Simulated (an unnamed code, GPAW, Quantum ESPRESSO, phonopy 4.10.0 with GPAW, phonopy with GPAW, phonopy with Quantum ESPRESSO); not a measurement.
# MgI2 (P-3m1): zone-centre modes from displaced atoms, part 2 of 2

Wanted: relaxed cell and Γ modes of MgI2 (P-3m1), from more than one program.

Quantum ESPRESSO 7.5; DFT LDA, plane waves, GBRV ultrasoft pseudopotentials (first level; the others are named where they enter).

So far, highest optical zone-centre mode (no LO-TO term) (cm⁻¹): step 5 (from forces to phonons, Quantum ESPRESSO LDA (own cell)) 294; step 8 (force constants by phonopy, GPAW LDA (own cell)) 294.

### Step 9. Side by side: Quantum ESPRESSO LDA GBRV ultrasoft 45 (own cell) and GPAW LDA 650 (own cell)

Modes are matched by rank at each shared wavevector, so modes of unlike symmetry can be paired where their order differs.

Numbers from this step:

* root-mean-square difference: 0.45 cm⁻¹
* largest difference: 0.75 cm⁻¹

Mode numbers are those of the first run; the acoustic modes at Γ are left out. Frequencies side by side, by row:

| q (reciprocal lattice) | mode | Quantum ESPRESSO LDA GBRV ultrasoft 45 (own cell) (cm⁻¹) | GPAW LDA 650 (own cell) (cm⁻¹) |
| --- | --- | --- | --- |
| 0 0 0 | 4 | 64.9 | 64.71 |
| 0 0 0 | 5 | 64.9 | 64.71 |
| 0 0 0 | 6 | 106.5 | 106.5 |
| 0 0 0 | 7 | 186.1 | 185.4 |
| 0 0 0 | 8 | 186.1 | 185.4 |
| 0 0 0 | 9 | 294.4 | 294.3 |

The largest difference on the solved modes is 0.75 cm⁻¹, 0.25 % of the first level's highest frequency.

### Step 10. Relaxing the atoms, GPAW LDA dzp

The cell is kept, and the atoms are brought to rest at this level, so that the force constants belong to its own geometry. Atomic orbitals (dzp) on a grid make a smaller and less complete basis than plane waves.

This step: DFT LDA, scalar-relativistic, numerical atomic orbitals (dzp), GPAW PAW setups (GPAW 26.7.0).

relax.py reads:

```python
import os
import numpy as np
from ase.io import read, write
from gpaw import GPAW, FermiDirac
from ase.constraints import FixSymmetry
from ase.optimize import BFGS

def calculator(label):
    return GPAW(mode='lcao', basis='dzp', h=0.14, xc='LDA', kpts={'size': (6, 6, 1), 'gamma': True},
                occupations=FermiDirac(0.01), convergence={'density': 1e-7}, maxiter=200, txt=label + '.txt')

atoms = read('POSCAR')
atoms.set_constraint(FixSymmetry(atoms, symprec=1e-3))
atoms.calc = calculator('relax')
opt = BFGS(atoms, trajectory='relax.traj')
if not opt.run(fmax=0.002, steps=80):
    raise RuntimeError('relaxation not converged')
print('cell', atoms.cell.cellpar().round(4), 'volume per atom', round(atoms.get_volume() / len(atoms), 4))
```

POSCAR reads:

```
Mg I 
 1.0000000000000000
     4.0710087270041369    0.0000000000000000    0.0000000000000000
    -2.0355043885020687    3.5255969621799750    0.0000000000000000
     0.0000000000000000    0.0000000000000000   20.0000000000000000
 Mg  I  
   1   2
Direct
  0.0000000000000000  0.0000000000000000  0.5000000000000000
  0.3333333333333333  0.6666666666666665  0.5828578000000001
  0.6666666666666666  0.3333333333333333  0.4171422000000000
```

On the command line:

```bash
$ mpirun -n 2 gpaw python relax.py
```

The program printed:

```text
[clock times left out]
Step          Energy          fmax
BFGS:    0       -8.135587        0.220994
BFGS:    1       -8.136931        0.204906
BFGS:    2       -8.145030        0.019623
BFGS:    3       -8.145079        0.005355
BFGS:    4       -8.145083        0.000134
cell [  4.071   4.071  20.     90.     90.    120.   ] volume per atom 95.6849
cell [  4.071   4.071  20.     90.     90.    120.   ] volume per atom 95.6849
```

The steps of the relaxation:

| step | energy less that of the first step (eV) | largest force (eV/Å) |
| --- | --- | --- |
| 1 | 0.0000 | 0.2210 |
| 2 | -0.0013 | 0.2049 |
| 3 | -0.0094 | 0.0196 |
| 4 | -0.0095 | 0.0054 |
| 5 | -0.0095 | 0.0001 |

The atoms that moved most (Å):

| atom | dx | dy | dz | length |
| --- | --- | --- | --- | --- |
| I2 | 0.000 | 0.000 | 0.041 | 0.041 |
| I3 | 0.000 | 0.000 | -0.041 | 0.041 |

The relaxed structure:

```xyz
3
Lattice="4.0710 0.0000 0.0000 -2.0355 3.5256 0.0000 0.0000 0.0000 20.0000" Properties=species:S:1:pos:R:3
Mg    0.0000    0.0000   10.0000
I     0.0000    2.3504   11.6978
I     2.0355    1.1752    8.3022
```

Worked out from the results:

- area per atom: 4.784 Å²

The free energy falls by 3.2 meV an atom, and the optimiser's largest gradient ends at 1.3e-4 eV/Å.

### Step 11. Displaced cells, GPAW LDA dzp

In this tall cell the chosen directions point almost along c, so the in-plane shifts are only some thousandths of an Å and the in-plane and shear modes carry more noise.

forces.py reads:

```python
import os
import numpy as np
from ase.io import read, write
from gpaw import GPAW, FermiDirac
from glob import glob
from ase.parallel import parprint, world

def calculator(label):
    return GPAW(mode='lcao', basis='dzp', h=0.14, xc='LDA', kpts={'size': (6, 6, 1), 'gamma': True},
                occupations=FermiDirac(0.01), convergence={'density': 1e-7}, maxiter=200, txt=label + '.txt')

forces = []
for name in sorted(glob('POSCAR-*')):
    atoms = read(name, format='vasp')
    atoms.calc = calculator(name.replace('POSCAR', 'disp'))
    forces.append(atoms.get_forces())
    parprint(name, 'energy', round(atoms.get_potential_energy(), 6), 'eV  largest force', round(float(abs(forces[-1]).max()), 5), 'eV/A', flush=True)
if world.rank == 0:
    np.save('forces.npy', np.array(forces))
```

Changes to POSCAR since step 10:

```diff
@@ -9,3 +9,3 @@
   0.0000000000000000  0.0000000000000000  0.5000000000000000
-  0.3333333333333333  0.6666666666666665  0.5828578000000001
-  0.6666666666666666  0.3333333333333333  0.4171422000000000
+  0.3333333333333333  0.6666666666666665  0.5848881000000000
+  0.6666666666666666  0.3333333333333333  0.4151119000000000
```

displace.py reads:

```python
import phonopy
from phonopy.interface.calculator import read_crystal_structure, write_supercells_with_displacements

cell, info = read_crystal_structure('POSCAR', interface_mode='vasp')
ph = phonopy.Phonopy(cell, supercell_matrix=[1, 1, 1], primitive_matrix='P')
ph.generate_displacements(distance=0.02)
write_supercells_with_displacements('vasp', ph.supercell, ph.supercells_with_displacements)
ph.save('phonopy_disp.yaml')
print(len(ph.supercells_with_displacements), 'displaced supercells of', len(ph.supercell), 'atoms')
```

On the command line:

```bash
$ python displace.py
$ mpirun -n 2 gpaw python forces.py
```

The program printed:

```text
POSCAR-001 energy -8.143586 eV  largest force 0.14827 eV/A
POSCAR-002 energy -8.143948 eV  largest force 0.10633 eV/A
POSCAR-003 energy -8.144062 eV  largest force 0.0985 eV/A
```

Worked out from the results:

```
net force left over, by displaced cell : 0.0041, 0.01733, 0.00752 eV/Å
```

The largest force components lie between 0.099 and 0.15 eV/Å. The forces don't sum to zero: up to 0.017 eV/Å is left over, a ripple of the grid that the frequencies inherit.

### Step 12. Force constants by phonopy, GPAW LDA dzp

phonons.py reads:

```python
import numpy as np
import phonopy

ph = phonopy.load('phonopy_disp.yaml', produce_fc=False, is_nac=False)
f = np.load('forces.npy')
ph.forces = f - f.mean(axis=1, keepdims=True)
ph.produce_force_constants()
ph.symmetrize_force_constants()
ph.run_qpoints([[0, 0, 0]])
print('THz', np.round(ph.qpoints.frequencies[0], 3))
ph.set_irreps([0, 0, 0], degeneracy_tolerance=0.05)
ph.show_irreps()
```

On the command line:

```bash
$ python phonons.py
```

The program printed:

```text
THz [-0.     0.     0.     1.727  1.727  3.439  5.667  5.667  9.145]

-------------------------------
  Irreducible representations
-------------------------------
q-point: [0. 0. 0.]
Point group: -3m
Point group at q-point: -3m

Original rotation matrices:

     1         2         3         4         5         6
 --------  --------  --------  --------  --------  --------
  1  0  0  -1  0  0   0 -1  0   0  1  0  -1  1  0   1 -1  0
  0  1  0   0 -1  0   1 -1  0  -1  1  0  -1  0  0   1  0  0
  0  0  1   0  0 -1   0  0  1   0  0 -1   0  0  1   0  0 -1

     7         8         9        10        11        12
 --------  --------  --------  --------  --------  --------
[...]
Transformation matrix:

 1.000  0.000  0.000
 0.000  1.000  0.000
 0.000  0.000  1.000

Rotation matrices after transformation matrix:

     E         i        C3        S6        C3        S6
 --------  --------  --------  --------  --------  --------
[...]
C2'       sgd       C2'       sgd       C2'       sgd
 --------  --------  --------  --------  --------  --------
[...]
1  0  0  -1  0  0   0 -1  0   0  1  0  -1  1  0   1 -1  0
  0  0 -1   0  0  1   0  0 -1   0  0  1   0  0 -1   0  0  1

Character table:

  1 (  -0.000): Not found. Try adjusting tolerance value in IRREPS.
    ( 3,   0.0) ( 3, 180.0) ( 0,   0.0) ( 0,   0.0) ( 0,   0.0) ( 0,   0.0)
    ( 1, 180.0) ( 1,   0.0) ( 1, 180.0) ( 1,   0.0) ( 1, 180.0) ( 1,   0.0)

  4 (   1.727): Eg
    ( 2,   0.0) ( 2,   0.0) ( 1, 180.0) ( 1, 180.0) ( 1, 180.0) ( 1, 180.0)
[...]
6 (   3.439): A1g
[...]
7 (   5.667): Eu
[...]
9 (   9.145): A2u
    ( 1,   0.0) ( 1, 180.0) ( 1,   0.0) ( 1, 180.0) ( 1,   0.0) ( 1, 180.0)
    ( 1, 180.0) ( 1,   0.0) ( 1, 180.0) ( 1,   0.0) ( 1, 180.0) ( 1,   0.0)
```

Numbers from this step:

* highest optical zone-centre mode (no LO-TO term): 305.0 cm⁻¹
* lowest optical zone-centre mode: 57.61 cm⁻¹

No LO-TO term; unit eigenvectors of the mass-weighted matrix. The modes at Γ (shares of kinetic energy by element, %):

| mode | frequency (cm⁻¹) | Mg % | I % |
| --- | --- | --- | --- |
| 1 | 0.0 | 9 | 91 |
| 2 | 0.0 | 9 | 91 |
| 3 | 0.0 | 9 | 91 |
| 4 | 57.6 | 0 | 100 |
| 5 | 57.6 | 0 | 100 |
| 6 | 114.7 | 0 | 100 |
| 7 | 189.0 | 91 | 9 |
| 8 | 189.0 | 91 | 9 |
| 9 | 305.0 | 91 | 9 |

The highest optical mode goes from 294 cm⁻¹ in the first level to 305 cm⁻¹ in the same cell.

### Step 13. Side by side: Quantum ESPRESSO LDA GBRV ultrasoft 45 (own cell) and GPAW LDA dzp

Modes are paired by rank here, not by symmetry.

Worked out from the results:

* root-mean-square difference: 7.11 cm⁻¹
* largest difference: 10.64 cm⁻¹

Mode numbers are those of the first run; the acoustic modes at Γ are left out. Frequencies side by side, by row:

| q (reciprocal lattice) | mode | Quantum ESPRESSO LDA GBRV ultrasoft 45 (own cell) (cm⁻¹) | GPAW LDA dzp (cm⁻¹) |
| --- | --- | --- | --- |
| 0 0 0 | 4 | 64.9 | 57.61 |
| 0 0 0 | 5 | 64.9 | 57.61 |
| 0 0 0 | 6 | 106.5 | 114.7 |
| 0 0 0 | 7 | 186.1 | 189 |
| 0 0 0 | 8 | 186.1 | 189 |
| 0 0 0 | 9 | 294.4 | 305 |

The largest difference on the solved modes is 10.6 cm⁻¹, 3.6 % of the first level's highest frequency, between 294 and 305 cm⁻¹ as paired by rank.

### Step 14. All levels side by side

Results are set side by side.

Optical modes at the zone centre, no LO-TO term. Levels:

| level | volume (Å³/atom) | highest (cm⁻¹) | median (cm⁻¹) | lowest optical (cm⁻¹) | imaginary modes |
| --- | --- | --- | --- | --- | --- |
| Quantum ESPRESSO LDA GBRV ultrasoft 45 (own cell) | 95.69 | 294.4 | 146.3 | 64.9 | 0 |
| GPAW LDA 650 (own cell) | 95.84 | 294.3 | 146 | 64.7 | 0 |
| GPAW LDA dzp | 95.69 | 305 | 151.9 | 57.6 | 0 |

The highest mode spans 294.3 to 305.0 cm⁻¹ over the rows.

### Step 15. What came out

```
space group after relaxation                                                       : P-3m1
highest and lowest optical mode, Quantum ESPRESSO LDA GBRV ultrasoft 45 (own cell) : 294 and 65 cm⁻¹
highest and lowest optical mode, GPAW LDA 650 (own cell)                           : 294 and 65 cm⁻¹
highest and lowest optical mode, GPAW LDA dzp                                      : 305 and 58 cm⁻¹
highest optical zone-centre mode (no LO-TO term) (first level)                     : 294.4 cm⁻¹
```

With Quantum ESPRESSO LDA the optical modes of MgI2 at the zone centre run from 65 to 294 cm⁻¹, so it is stable at Γ. In the first level's cell, GPAW LDA dzp misses Quantum ESPRESSO LDA GBRV ultrasoft 45 by 2.4 % of its highest frequency (root mean square). Each in its own relaxed cell, GPAW LDA 650 misses Quantum ESPRESSO LDA GBRV ultrasoft 45 by 0.15 % of its highest frequency (root mean square). GPAW LDA 650 (own cell) and GPAW LDA dzp stand 2.4 % apart by the same measure. The forces of GPAW LDA dzp don't sum to zero, a ripple of the grid, which takes part in the differences above. Where modes are paired by rank, a crossing of modes can hide larger changes than these shares show. No row of the table has an imaginary mode at the zone centre; other wavevectors were not solved. These are harmonic frequencies at zero temperature: anharmonic shifts and linewidths and thermal expansion are left out. Spin-orbit coupling is left out, which can matter for the heavy elements here. The sheet is repeated along c with vacuum between and no cut of the Coulomb interaction. The unnamed code's run uses PAW files made for PBE under another functional. The sheet was typed on a prototype.

[Host names and launcher messages were left out of these logs when they were recorded.]

[Logs are printed without paths, hosts, clocks, repeated set-up lines and the standing remarks that a program may print on its own settings, such as how far it seeks lower states.]

[Hosts, paths, dates, database ids (printed as entryN), source tags and the programs' standing remarks are cut or masked in the printed files.]
